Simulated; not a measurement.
**(CaO)2(NaF)2 [001] superlattice, started as rocksalt type: the cell at rest**

Symmetry: P4/nmm, No. 129, tetragonal system. Conventional cell: a = 3.334 Å, b = 3.334 Å, c = 9.436 Å, α = 90.00°, β = 90.00°, γ = 90.00°. Ca has 5 O at 2.35 to 2.36 Å and 1 F at 2.39 Å nearest. F has 5 Na at 2.31 to 2.36 Å and 1 Ca at 2.39 Å nearest. Na has 5 F at 2.31 to 2.36 Å and 1 O at 2.38 Å nearest. O has 5 Ca at 2.35 to 2.36 Å and 1 Na at 2.38 Å nearest. Farther neighbours and most contacts between anions are not listed.

```yaml
method: DFT PBEsol, scalar-relativistic, plane waves, PAW
program: unnamed code
settings_of_one_run: cutoff 420 eV, 8×8×2 k-mesh, fixed occupations
cost: 3 runs, 5.7 s in all on 8 threads of Intel Xeon 6975P-C (Granite Rapids), shared host (the runs of this entry)
notes: The structure was built from a prototype and need not be the compound’s stable phase. The starting cell was built on a prototype and not taken from a measurement, so the phase need not exist.
space_group_after_relaxation_within_0p01_a: P4/nmm
lattice_constant_a: 3.334 Å
lattice_constant_b: 3.334 Å
lattice_constant_c: 9.436 Å
volume_per_atom: 13.1 Å³
gap_on_the_k_mesh: 3.47 eV
```

The largest force component left is 0.27 meV/Å and the pressure is -0.002 GPa, within the tolerances set. The cell now holds 13.11 Å³/atom. The relaxation keeps the symmetry of its start, so it says nothing on stability against lower symmetry.

[Logs are printed without paths, hosts, clocks, repeated set-up lines and the standing remarks that a program may print on its own settings, such as how far it seeks lower states.]

[Hosts, paths, dates, database ids (printed as entryN), source tags and the programs' standing remarks are cut or masked in the printed files.]
